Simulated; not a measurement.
**VNiPt in the AlB2 type: lattice stability ahead of a resistivity run**

Question: is the lattice of VNiPt in the AlB2 type stable, and if so, what are its coupling constant and resistivity?

Program: an electronic-structure code. Level of theory: DFT PBEsol, scalar-relativistic, plane waves, PAW; PAW set soft_1. Results are calculated unless marked as measured.

The structure was built from a prototype and need not be the compound's stable phase.

### Step 1. The structure

It takes space group P-6m2 (No. 187, hexagonal). The conventional cell has a = 3.522 Å, b = 3.522 Å, c = 3.698 Å, α = 90.00°, β = 90.00°, γ = 120.00°. V has 6 Pt at 2.75 Å and 6 Ni at 2.75 Å nearest. Nearest to Pt lie 3 Ni at 2.03 Å and 6 V at 2.75 Å. Nearest to Ni lie 3 Pt at 2.03 Å and 6 V at 2.75 Å. Farther neighbours are not listed.

### Step 2. Rough relaxation

Large forces or a large pressure at the start call for a first relaxation with loose thresholds.

Contents of input.yaml:

```yaml
crystal:
  lattice:
    - [3.52221, 0.0, 0.0]
    - [-1.76111, 3.05033, 0.0]
    - [0.0, 0.0, 3.69832]
  atoms:
    - { symbol: V, position: [0.0, 0.0, 0.0] }
    - { symbol: Pt, position: [0.33333333, 0.66666667, 0.5] }
    - { symbol: Ni, position: [0.66666667, 0.33333333, 0.5] }
kpoints:
  mp_grid: { grid: [6, 6, 6] }
hamiltonian:
  xc: pbesol
  pseudopotentials: { kind: paw, paw: { folder: soft_1 }, xc_functional: pbe }
scf:
  occupations: { method: gaussian, width: 0.1 }
output:
  forces: true
  stress: true
  eigenvalues: true
relax:
  adjacent_minimum: "off"
  f_tol: 0.05
  max_steps: 80
  cell: { stress_tol: 0.5 }
```

Started as:

```console
$ dft run input.yaml --threads 4 --pin off --max-ram 12288MiB --backend cpu --events-out ev --progress --plain --runs-dir out
```

Numbers of over 12 decimals in the logs are rounded to 6 here.

Output:

```text
The last accepted step is kept in <dir> (removed where the run ends without a failure and the disk answers)
Engine: dft, aarch64-unknown-linux-gnu
Pseudopotentials: kind: paw
Pseudopotential: V, paw, valence charge 13, recommended cutoff 420 eV (normal), soft_1/V.paw
Pseudopotential: Pt, paw, valence charge 18, recommended cutoff 420 eV (normal), soft_1/Pt.paw
Pseudopotential: Ni, paw, valence charge 18, recommended cutoff 420 eV (normal), soft_1/Ni.paw
Functional definition: PBEsol
  exchange = pbesol_x
  correlation = pbesol_c
Crystal: 3 atoms, lattice volume = 39.734 Å³
Basis set: ecut = 420 eV, 775 PW (Γ), exchange–correlation on 48×48×50 points (8 copies of the dense FFT grid, shifted against one another)
Bands: 30, of which v1, the nominal top of the filled ones, is band 25 counted from 1 (24 counted from 0)
Symmetry: 12 space group operations
Space group: P-6m2 (ITA 187), of the structure as read, at distance tolerance 3.4e-5 Å
k-points: 28 of 216 (time reversal used)
Non-local potential: V, projectors of the file, l = 0: 3, l = 1: 2, l = 2: 3, l = 3: 1
Non-local potential: Pt, projectors of the file, l = 0: 3, l = 1: 2, l = 2: 2, l = 3: 1
Non-local potential: Ni, projectors of the file, l = 0: 3, l = 1: 2, l = 2: 3, l = 3: 1
PAW form: soft (Blöchl's): semilocal exchange-correlation on the pseudo side does not see the compensation charge
PAW frozen core: V, regenerated for the run's functional, and the local potential with it (the file was generated under x = pbe(κ = 0.804, μ = 0.219515), c = pbe(β = 0.066725))
PAW frozen core: Pt, regenerated for the run's functional, and the local potential with it (the file was generated under x = pbe(κ = 0.804, μ = 0.219515), c = pbe(β = 0.066725))
PAW frozen core: Ni, regenerated for the run's functional, and the local potential with it (the file was generated under x = pbe(κ = 0.804, μ = 0.219515), c = pbe(β = 0.066725))
PAW one-centre angular grid: V, 590 points (default); XC on 64 Gauss nodes
PAW one-centre angular grid: Pt, 590 points (default); XC on 64 Gauss nodes
PAW one-centre angular grid: Ni, 590 points (default); XC on 64 Gauss nodes
Initial density: superposition of atomic densities (chi_scale 0.1, normalization cell, long waves kept (reshape's long-wave potential 0.00 eV rms))
Initial wavefunctions: pseudopotential atomic-orbital guess
Functional: x = pbesol(κ = 0.804, μ = 0.123457), c = pbesol(β = 0.046)
SCF iter   1: F=—  HF=-21078.376182 eV  |F-HF|=—  |Δ(HF+E_count)|=         —  Δρ=3.27e-1  dr2=6.37e1  ethr=3.10e-3  ⟨swp⟩=5.0  Hψ=2929  notcnv=0
preconditioner: auto → Kerker (q_TF=auto, 2.825 Å⁻¹)  [metal: Δε(μ)=0.010 eV  Ē_g=5.864 eV  σ=0.100 eV  W_gap=0.05  n_scr=20 (ndim 8)  ℏωp=29.5 eV  f_vac=0.000  D(μ)=4.97/eV (n_scr^D=70)]
SCF iter   2: F=—  HF=-21073.942175 eV  |F-HF|=—  |Δ(HF+E_count)|=    4.43e0  Δρ=1.79e-1  dr2=2.13e1  ethr=3.10e-3  ⟨swp⟩=3.0  Hψ=1803  notcnv=0  defer=8
SCF iter   3: F=—  HF=-21072.120043 eV  |F-HF|=—  |Δ(HF+E_count)|=    1.82e0  Δρ=6.78e-2  dr2=3.05e0  ethr=3.10e-3  ⟨swp⟩=2.5  Hψ=1565  notcnv=0  defer=6
SCF iter   4: F=—  HF=-21071.923523 eV  |F-HF|=—  |Δ(HF+E_count)|=   1.97e-1  Δρ=4.11e-2  dr2=8.92e-1  ethr=3.10e-3  ⟨swp⟩=2.1  Hψ=1131  notcnv=0  defer=4
SCF iter   5: F=—  HF=-21071.861873 eV  |F-HF|=—  |Δ(HF+E_count)|=   6.17e-2  Δρ=1.73e-2  dr2=7.80e-2  ethr=1.82e-3  ⟨swp⟩=2.1  Hψ=1101  notcnv=0  defer=2
SCF iter   6: F=—  HF=-21071.863004 eV  |F-HF|=—  |Δ(HF+E_count)|=   1.13e-3  Δρ=3.16e-3  dr2=2.32e-3  ethr=1.59e-4  ⟨swp⟩=2.1  Hψ=1083  notcnv=0  defer=2
SCF iter   7: F=—  HF=-21071.862945 eV  |F-HF|=—  |Δ(HF+E_count)|=   5.94e-5  Δρ=1.46e-3  dr2=4.30e-4  ethr=4.74e-6  ⟨swp⟩=1.8  Hψ=988  notcnv=0  defer=2
SCF iter   8: F=—  HF=-21071.862826 eV  |F-HF|=—  |Δ(HF+E_count)|=   1.18e-4  Δρ=3.63e-4  dr2=9.63e-5  ethr=8.78e-7  ⟨swp⟩=2.3  Hψ=1317  notcnv=0  defer=2
SCF iter   9: F=—  HF=-21071.862883 eV  |F-HF|=—  |Δ(HF+E_count)|=   5.61e-5  Δρ=2.25e-4  dr2=2.23e-5  ethr=1.96e-7  ⟨swp⟩=1.1  Hψ=850  notcnv=0  defer=2
SCF iter  10: F=—  HF=-21071.862881 eV  |F-HF|=—  |Δ(HF+E_count)|=   1.92e-6  Δρ=4.05e-5  dr2=9.07e-7  ethr=4.55e-8  ⟨swp⟩=1.1  Hψ=838  notcnv=0  defer=2
SCF iter  11: F=-21071.862881 eV  HF=-21071.862881 eV  |F-HF|=1.55e-8  |Δ(HF+E_count)|=   9.07e-8  Δρ=7.76e-6  dr2=3.45e-8  ethr=2.04e-10  ⟨swp⟩=3.8  Hψ=3290  notcnv=0
SCF 1 converged in 11 iterations: F = -21071.862881 eV  dr2 = 3.45e-8
  greatest PAW one-centre occupation: 1.001 electrons in one spin orbital (limit 2), on the Ni atom at site 2 (counted from 0), in its partial waves of l = 1
relax step   1: F+E_penalty+E_count = -21071.86288052 eV  Δ(F+E_penalty+E_count) = +0.000e0 eV  max|allowed force component| = 1.156e-16 eV/Å  Δτ_max = 0.0000 Å  P = +53.924 GPa  Ω = 39.734 Å³  (11 SCF iters, dr2 threshold 1.00e-7 eV, accepted)
Crystal: 3 atoms, lattice volume = 43.136 Å³
Basis set: ecut = 420 eV, 853 PW (Γ), exchange–correlation on 48×48×50 points (8 copies of the dense FFT grid, shifted against one another)
Initial density: handed on by an earlier stage of this run
Initial wavefunctions: those handed on with the density
iter 1 solved again at ethr=5.44e-4 eV; its pass at ethr=3.10e-3 eV (dr2=2.67e-1 eV) is discarded
SCF iter   1: F=—  HF=-21073.425245 eV  |F-HF|=—  |Δ(HF+E_count)|=         —  Δρ=2.13e-2  dr2=2.71e-1  ethr=5.44e-4  ⟨swp⟩=1.0  Hψ=4859  notcnv=0
preconditioner: auto → Kerker (q_TF=auto, 2.787 Å⁻¹)  [metal: Δε(μ)=0.070 eV  Ē_g=5.190 eV  σ=0.100 eV  W_gap=0.38  n_scr=20 (ndim 8)  ℏωp=28.3 eV  f_vac=0.000  D(μ)=4.68/eV (n_scr^D=70)]
SCF iter   2: F=—  HF=-21073.401741 eV  |F-HF|=—  |Δ(HF+E_count)|=   2.35e-2  Δρ=9.71e-3  dr2=6.91e-2  ethr=5.44e-4  ⟨swp⟩=2.0  Hψ=960  notcnv=0
SCF iter   3: F=—  HF=-21073.393207 eV  |F-HF|=—  |Δ(HF+E_count)|=   8.53e-3  Δρ=4.92e-3  dr2=8.55e-3  ethr=1.41e-4  ⟨swp⟩=2.2  Hψ=1310  notcnv=0
SCF iter   4: F=—  HF=-21073.392263 eV  |F-HF|=—  |Δ(HF+E_count)|=   9.44e-4  Δρ=1.10e-3  dr2=4.10e-4  ethr=1.75e-5  ⟨swp⟩=2.0  Hψ=1014  notcnv=0
SCF iter   5: F=—  HF=-21073.392262 eV  |F-HF|=—  |Δ(HF+E_count)|=   1.33e-6  Δρ=6.43e-4  dr2=1.75e-4  ethr=8.36e-7  ⟨swp⟩=2.1  Hψ=1344  notcnv=0
SCF iter   6: F=—  HF=-21073.392243 eV  |F-HF|=—  |Δ(HF+E_count)|=   1.89e-5  Δρ=1.36e-4  dr2=7.92e-6  ethr=3.57e-7  ⟨swp⟩=2.1  Hψ=1006  notcnv=0
SCF iter   7: F=—  HF=-21073.392242 eV  |F-HF|=—  |Δ(HF+E_count)|=   8.63e-7  Δρ=9.24e-5  dr2=3.45e-6  ethr=1.62e-8  ⟨swp⟩=2.0  Hψ=1460  notcnv=0
SCF iter   8: F=—  HF=-21073.392241 eV  |F-HF|=—  |Δ(HF+E_count)|=   6.03e-7  Δρ=3.28e-5  dr2=3.19e-7  ethr=7.04e-9  ⟨swp⟩=2.0  Hψ=914  notcnv=0
[...]
[... from here on, the SCF cycles and remarks between the steps are left out ...]
relax step   4: F+E_penalty+E_count = -21074.68273362 eV  Δ(F+E_penalty+E_count) = -5.256e-1 eV  max|allowed force component| = 2.159e-17 eV/Å  Δτ_max = 0.0000 Å  P = +1.460 GPa  Ω = 42.944 Å³  energy of the carried Pulay correction = -3.578e-3 eV  (7 SCF iters, dr2 threshold 3.00e-7 eV, accepted)
relax step   5: F+E_penalty+E_count = -21075.12016830 eV  Δ(F+E_penalty+E_count) = -4.374e-1 eV  max|allowed force component| = 3.763e-17 eV/Å  Δτ_max = 0.0000 Å  P = -0.299 GPa  Ω = 41.849 Å³  energy of the carried Pulay correction = -2.848e-3 eV  (9 SCF iters, dr2 threshold 3.00e-7 eV, accepted)
relax step   6: F+E_penalty+E_count = -21075.55896218 eV  Δ(F+E_penalty+E_count) = -4.388e-1 eV  max|allowed force component| = 1.126e-16 eV/Å  Δτ_max = 0.0000 Å  P = -0.647 GPa  Ω = 40.502 Å³  energy of the carried Pulay correction = -1.850e-3 eV  (8 SCF iters, dr2 threshold 3.00e-7 eV, accepted)
relax step   7: F+E_penalty+E_count = -21076.01876415 eV  Δ(F+E_penalty+E_count) = -4.598e-1 eV  max|allowed force component| = 2.467e-17 eV/Å  Δτ_max = 0.0000 Å  P = +1.019 GPa  Ω = 38.993 Å³  energy of the carried Pulay correction = -6.480e-4 eV  (8 SCF iters, dr2 threshold 3.00e-7 eV, accepted)
relax step   8: F+E_penalty+E_count = -21076.23510265 eV  Δ(F+E_penalty+E_count) = -2.163e-1 eV  max|allowed force component| = 7.710e-17 eV/Å  Δτ_max = 0.0000 Å  P = +6.743 GPa  Ω = 37.515 Å³  energy of the carried Pulay correction = +5.725e-4 eV  (8 SCF iters, dr2 threshold 3.00e-7 eV, accepted)
relax step   9: F+E_penalty+E_count = -21076.24828815 eV  Δ(F+E_penalty+E_count) = -1.319e-2 eV  max|allowed force component| = 4.438e-17 eV/Å  Δτ_max = 0.0000 Å  P = +2.251 GPa  Ω = 38.085 Å³  energy of the carried Pulay correction = +2.198e-5 eV  (7 SCF iters, dr2 threshold 3.00e-7 eV, accepted)
relax step  10: F+E_penalty+E_count = -21076.25116043 eV  Δ(F+E_penalty+E_count) = -2.872e-3 eV  max|allowed force component| = 5.474e-17 eV/Å  Δτ_max = 0.0000 Å  P = -0.006 GPa  Ω = 38.338 Å³  energy of the carried Pulay correction = -2.390e-4 eV  (6 SCF iters, dr2 threshold 3.00e-7 eV, accepted)
relax step  11: F+E_penalty+E_count = -21076.35860255 eV  Δ(F+E_penalty+E_count) = -1.074e-1 eV  max|allowed force component| = 7.401e-17 eV/Å  Δτ_max = 0.0000 Å  P = +4.313 GPa  Ω = 38.338 Å³  stress off target by 6.49e0 GPa  SCF on the basis re-selected at this cell (its energy is not comparable with the rows above)  (7 SCF iters)
relax step  12: F+E_penalty+E_count = -21076.37279843 eV  Δ(F+E_penalty+E_count) = -1.420e-2 eV  max|allowed force component| = 1.850e-17 eV/Å  Δτ_max = 0.0000 Å  P = +1.026 GPa  Ω = 38.810 Å³  energy of the carried Pulay correction = -3.335e-4 eV  (6 SCF iters, dr2 threshold 3.00e-7 eV, accepted)
relax step  13: F+E_penalty+E_count = -21076.37348445 eV  Δ(F+E_penalty+E_count) = -6.860e-4 eV  max|allowed force component| = 7.401e-17 eV/Å  Δτ_max = 0.0000 Å  P = +0.019 GPa  Ω = 38.966 Å³  energy of the carried Pulay correction = -4.421e-4 eV  (6 SCF iters, dr2 threshold 3.00e-7 eV, accepted)
iter 1 solved again at ethr=5.26e-8 eV; its pass at ethr=3.10e-3 eV (dr2=2.58e-5 eV) is discarded
SCF iter   1: F=—  HF=-21076.373879 eV  |F-HF|=—  |Δ(HF+E_count)|=         —  Δρ=5.91e-4  dr2=2.89e-6  ethr=5.26e-8  ⟨swp⟩=3.0  Hψ=5291  notcnv=0
preconditioner: auto → none  [metal: Δε(μ)=0.015 eV  Ē_g=5.249 eV  σ=0.100 eV  W_gap=0.08  n_scr=8 (ndim 8)  ℏωp=29.7 eV  f_vac=0.000  D(μ)=5.90/eV (n_scr^D=112)]
SCF iter   2: F=—  HF=-21076.373909 eV  |F-HF|=—  |Δ(HF+E_count)|=   2.96e-5  Δρ=2.95e-4  dr2=7.21e-7  ethr=5.91e-9  ⟨swp⟩=1.0  Hψ=840  notcnv=0
SCF iter   3: F=—  HF=-21076.373920 eV  |F-HF|=—  |Δ(HF+E_count)|=   1.10e-5  Δρ=6.35e-6  dr2=7.20e-9  ethr=1.47e-9  ⟨swp⟩=1.0  Hψ=840  notcnv=0
iter 4 did not close the SCF: its close was put off for the readings that it lacked (scf_convergence_deferred on its scf_iter line)
SCF iter   4: F=-21076.373920 eV  HF=-21076.373920 eV  |F-HF|=5.82e-11  |Δ(HF+E_count)|=   1.06e-9  Δρ=9.32e-7  dr2=9.46e-11  ethr=1.47e-11  ⟨swp⟩=2.0  Hψ=1526  notcnv=0
iter 5 did not close the SCF: its close was put off for the readings that it lacked (scf_convergence_deferred on its scf_iter line)
SCF iter   5: F=-21076.373920 eV  HF=-21076.373920 eV  |F-HF|=2.91e-11  |Δ(HF+E_count)|=  2.91e-11  Δρ=3.32e-7  dr2=3.28e-11  ethr=1.00e-12  ⟨swp⟩=1.0  Hψ=841  notcnv=0
SCF iter   6: F=-21076.373920 eV  HF=-21076.373920 eV  |F-HF|=7.28e-12  |Δ(HF+E_count)|=  7.28e-12  Δρ=1.27e-7  dr2=4.74e-12  ethr=1.00e-12  ⟨swp⟩=2.0  Hψ=1915  notcnv=0
SCF 14 converged in 6 iterations: F = -21076.373920 eV  dr2 = 4.74e-12
relax step  14: F+E_penalty+E_count = -21076.37391969 eV  Δ(F+E_penalty+E_count) = -4.352e-4 eV  max|allowed force component| = 9.406e-17 eV/Å  Δτ_max = 0.0000 Å  P = +0.019 GPa  Ω = 38.966 Å³  stress off target by 9.10e-2 GPa  SCF on the basis re-selected at this cell (its energy is not comparable with the rows above)  (6 SCF iters)
basis re-selected at this cell: Δ(F+E_penalty+E_count) = -4.352e-4 eV, ΔP = +0.000 GPa vs the last step (what re-selecting the basis moved, of the pressure what is left beyond the Pulay correction that the steps carried, after the strain that the cell walked since its last selection, with what the two solves' SCF thresholds leave and, on support functions, any second-order correction that the steps lacked; it is no m [...]
SCF converged after 6 iterations
Free energy (F): -21076.373920 eV
Harris-Foulkes:  -21076.373920 eV  (|F-HF|=7.28e-12)
Internal energy: -21076.344442 eV  (E = F + TS)
E sigma→0 (E₀):  -21076.359181 eV
Entropy (-TS):   -0.029477 eV (-9.826 meV/atom)
Fermi energy:    19.836389 eV
--- Per-component energies (eV) ---
  E_band       = -558.609050
  E_kinetic    = 1233.230021
  E_local      = -5392.355363  (includes V_loc(G=0)·N_el)
  E_nonlocal   = 173.454618
  E_hartree    = 2559.680715
  E_xc         = -458.965421
  E_vxc        = -563.446219  (∫ρ·V_xc dr)
  E_paw        = -12066.535408  (= ΣΔE_a)
  E_vpaw       = -1128.856946  (= ΣTr[D̂ρ^β])
  E_aug_tail   = 0.003264  (compensation charges beyond the density's cutoff)
  E_ewald      = -7125.490869
  E_core_change = 0.634000  (= ΣΔE_core)
  E_smearing   = -0.029477  (= −TS)
  E_closure    = 0.000000  (closes the sum)
  Σ components = -21076.373920   (vs F -21076.373920, Δ=0.00e0)
--- Forces (eV/Å), atoms counted from 1 ---
  atom   1  V      0.00000000     0.00000000     0.00000000
  atom   2  Pt     0.00000000    -0.00000000     0.00000000
  atom   3  Ni    -0.00000000    -0.00000000     0.00000000
  max |Σ_I F_I| component: 1.50e-17 eV/Å
--- Stress (GPa, compression-positive) ---
        0.073909      -0.000000       0.000000
       -0.000000       0.073909       0.000000
        0.000000       0.000000      -0.090986
  P = ⅓ Tr σ = 0.0189 GPa (0.189 kbar)
--- Band table (eV; the first three rows and the last of 28) ---
  k-point 0: bands = [... 21 lower, 18.7927, 18.9931, 18.9931, 19.0544, 19.0544, 21.9266, 21.9266, 26.9019, ... 1 higher]
  k-point 1: bands = [... 21 lower, 18.7528, 18.7528, 19.4826, 20.0545, 20.0545, 21.6450, 21.6450, 27.1137, ... 1 higher]
  k-point 2: bands = [... 21 lower, 18.2219, 19.1836, 21.0577, 21.0577, 21.1542, 21.3716, 21.3716, 25.6660, ... 1 higher]
  k-point 27: bands = [... 21 lower, 19.5737, 19.7507, 19.8588, 20.2095, 21.2733, 21.8530, 22.3503, 24.0158, ... 1 higher]
--- Relaxed structure (12 steps of the walk, 12 accepted, 2 SCFs on fresh bases) ---
  F+E_penalty+E_count = -21076.37391969 eV   max|allowed force component| = 9.406e-17 eV/Å   (the final SCF, on the basis selected at the relaxed cell)
  cell:  # Å, volume = 38.9657 Å³
    - [4.172764, 3.4199319387375727e-6, 0.0]
    - [-2.086385, 3.613718, 0.0]
    - [0.0, 0.0, 2.584070]
  atoms:
    - { symbol: V, position: [0, 0, 0.0] }
    - { symbol: Pt, position: [0.333333, 0.666667, 0.5] }
    - { symbol: Ni, position: [0.666667, 0.333333, 0.5] }
```

The job ended after 15 s (4 threads of Arm Neoverse V2, shared host; peak memory 0.47 GiB).

This run has no spin polarisation, although Ni and V can carry a moment.

Relaxation path:

```csv
step,energy less that of the first step (eV),largest force component (eV/Å),pressure (GPa),volume (Å³)
1,0.0000,0.0000,53.92,39.73
2,-1.5294,0.0000,18.03,43.14
3,-2.2943,0.0000,6.46,43.51
4,-2.8199,0.0000,1.46,42.94
5,-3.2573,0.0000,-0.30,41.85
6,-3.6961,0.0000,-0.65,40.50
7,-4.1559,0.0000,1.02,38.99
8,-4.3722,0.0000,6.74,37.52
9,-4.3854,0.0000,2.25,38.09
10,-4.3883,0.0000,-0.01,38.34
11*,-4.4957,0.0000,4.31,38.34
12,-4.5099,0.0000,1.03,38.81
13,-4.5106,0.0000,0.02,38.97
14*,-4.5110,0.0000,0.02,38.97
```

Relaxation steps marked * repeat the geometry before them on a plane-wave basis chosen anew for their cell, so energy and pressure can jump there.

Forces are held to the 12 operations that the run works with; a distortion that breaks them can't arise in this run.

```csv
cell as run,before,after,change
a (Å),3.522,4.173,+18.5 %
b (Å),3.522,4.173,+18.5 %
c (Å),3.698,2.584,-30.1 %
volume (Å³/atom),13.24,12.99,-1.9 %
```

The relaxed structure:

```cif
data_structure
_symmetry_space_group_name_H-M 'P 1'
_symmetry_Int_Tables_number 1
_cell_length_a 4.1728
_cell_length_b 4.1728
_cell_length_c 2.5841
_cell_angle_alpha 90.000
_cell_angle_beta 90.000
_cell_angle_gamma 120.000
_cell_volume 38.97
loop_
_atom_site_label
_atom_site_type_symbol
_atom_site_fract_x
_atom_site_fract_y
_atom_site_fract_z
_atom_site_occupancy
V1 V 0.00000 0.00000 0.00000 1
Pt2 Pt 0.33333 0.66667 0.50000 1
Ni3 Ni 0.66667 0.33333 0.50000 1
```

Numbers from this step:

| Property | Result |
| --- | --- |
| pressure | 0.01894 GPa |
| volume per atom | 12.99 Å³/atom |
| metallic on mesh | yes |
| gap on the k-mesh | 0 eV |

The largest force is now zero by symmetry and the largest stress component 0.091 GPa.

### Step 3. Relaxation

The structure is brought to rest under this functional.

input.yaml, the sections that differ from step 2:

```yaml
crystal:
  lattice:
    - [4.172763839, 3.4199e-06, 0.0]
    - [-2.0863848813, 3.6137177786, 0.0]
    - [0.0, 0.0, 2.5840700088]
  atoms:
    - { symbol: V, position: [0.0, 0.0, 0.0] }
    - { symbol: Pt, position: [0.3333333333, 0.6666666667, 0.5] }
    - { symbol: Ni, position: [0.6666666667, 0.3333333333, 0.5] }
kpoints:
  mp_grid: { grid: [9, 9, 12] }
relax:
  adjacent_minimum: "off"
  f_tol: 0.005
  max_steps: 80
  cell: { stress_tol: 0.05 }
# hamiltonian, scf, output: as in step 2
```

Output:

```text
[the first part of the log is left out]
  E_paw        = -12066.589875  (= ΣΔE_a)
  E_vpaw       = -1128.948825  (= ΣTr[D̂ρ^β])
  E_aug_tail   = 0.003257  (compensation charges beyond the density's cutoff)
  E_ewald      = -7126.566933
  E_core_change = 0.634000  (= ΣΔE_core)
  E_smearing   = -0.022767  (= −TS)
  E_closure    = -0.000000  (closes the sum)
  Σ components = -21076.363894   (vs F -21076.363894, Δ=0.00e0)
[...]
--- Stress (GPa, compression-positive) ---
       -0.022505      -0.000000       0.000000
       -0.000000      -0.022505       0.000000
        0.000000       0.000000      -0.014900
  P = ⅓ Tr σ = -0.0200 GPa (-0.200 kbar)
--- Band table (eV; the first three rows and the last of 84) ---
[...]
--- Relaxed structure (3 steps of the walk, 3 accepted, 1 SCFs on fresh bases) ---
[...]
cell:  # Å, volume = 38.9529 Å³
    - [4.175863, 3.4224863988050975e-6, 0.0]
    - [-2.087935, 3.616402, 0.0]
    - [0.0, 0.0, 2.579389]
  atoms:
    - { symbol: V, position: [0, 0, 0.0] }
    - { symbol: Pt, position: [0.333333, 0.666667, 0.500000] }
    - { symbol: Ni, position: [0.666667, 0.333333, 0.500000] }
```

Elapsed: 10 s, on 4 threads; peak memory 0.54 GiB.

Relaxation path:

```csv
step,energy less that of the first step (eV),largest force component (eV/Å),pressure (GPa),volume (Å³)
1,0.0000,0.0000,-0.08,38.97
2,-0.0002,0.0000,0.07,38.94
3,-0.0002,0.0000,-0.02,38.95
4,-0.0002,0.0000,-0.02,38.95
```

The log counts 1 steps on a newly chosen plane-wave basis, not all of them marked here; energy and pressure can jump at such steps.

```csv
"conventional cell, symmetrised",before,after,change
a (Å),4.173,4.176,+0.1 %
b (Å),4.173,4.176,+0.1 %
c (Å),2.584,2.579,-0.2 %
volume (Å³/atom),12.99,12.98,-0.0 %
```

The relaxed structure:

```xyz
3
Lattice="4.1759 0.0000 0.0000 -2.0879 3.6164 0.0000 0.0000 0.0000 2.5794" Properties=species:S:1:pos:R:3 pbc="T T T"
V     0.0000    0.0000    0.0000
Pt    0.0000    2.4109    1.2897
Ni    2.0879    1.2055    1.2897
```

Numbers from this step:

- pressure: -0.01997 GPa
- volume per atom: 12.98 Å³/atom

The largest force is now zero by symmetry and the largest stress component 0.023 GPa.

(Continued in part 2 of 3.)

[Logs are printed without paths, hosts, clocks, repeated set-up lines and the standing remarks that a program may print on its own settings, such as how far it seeks lower states.]

[Hosts, paths, dates, database ids (printed as entryN), source tags and the programs' standing remarks are cut or masked in the printed files.]
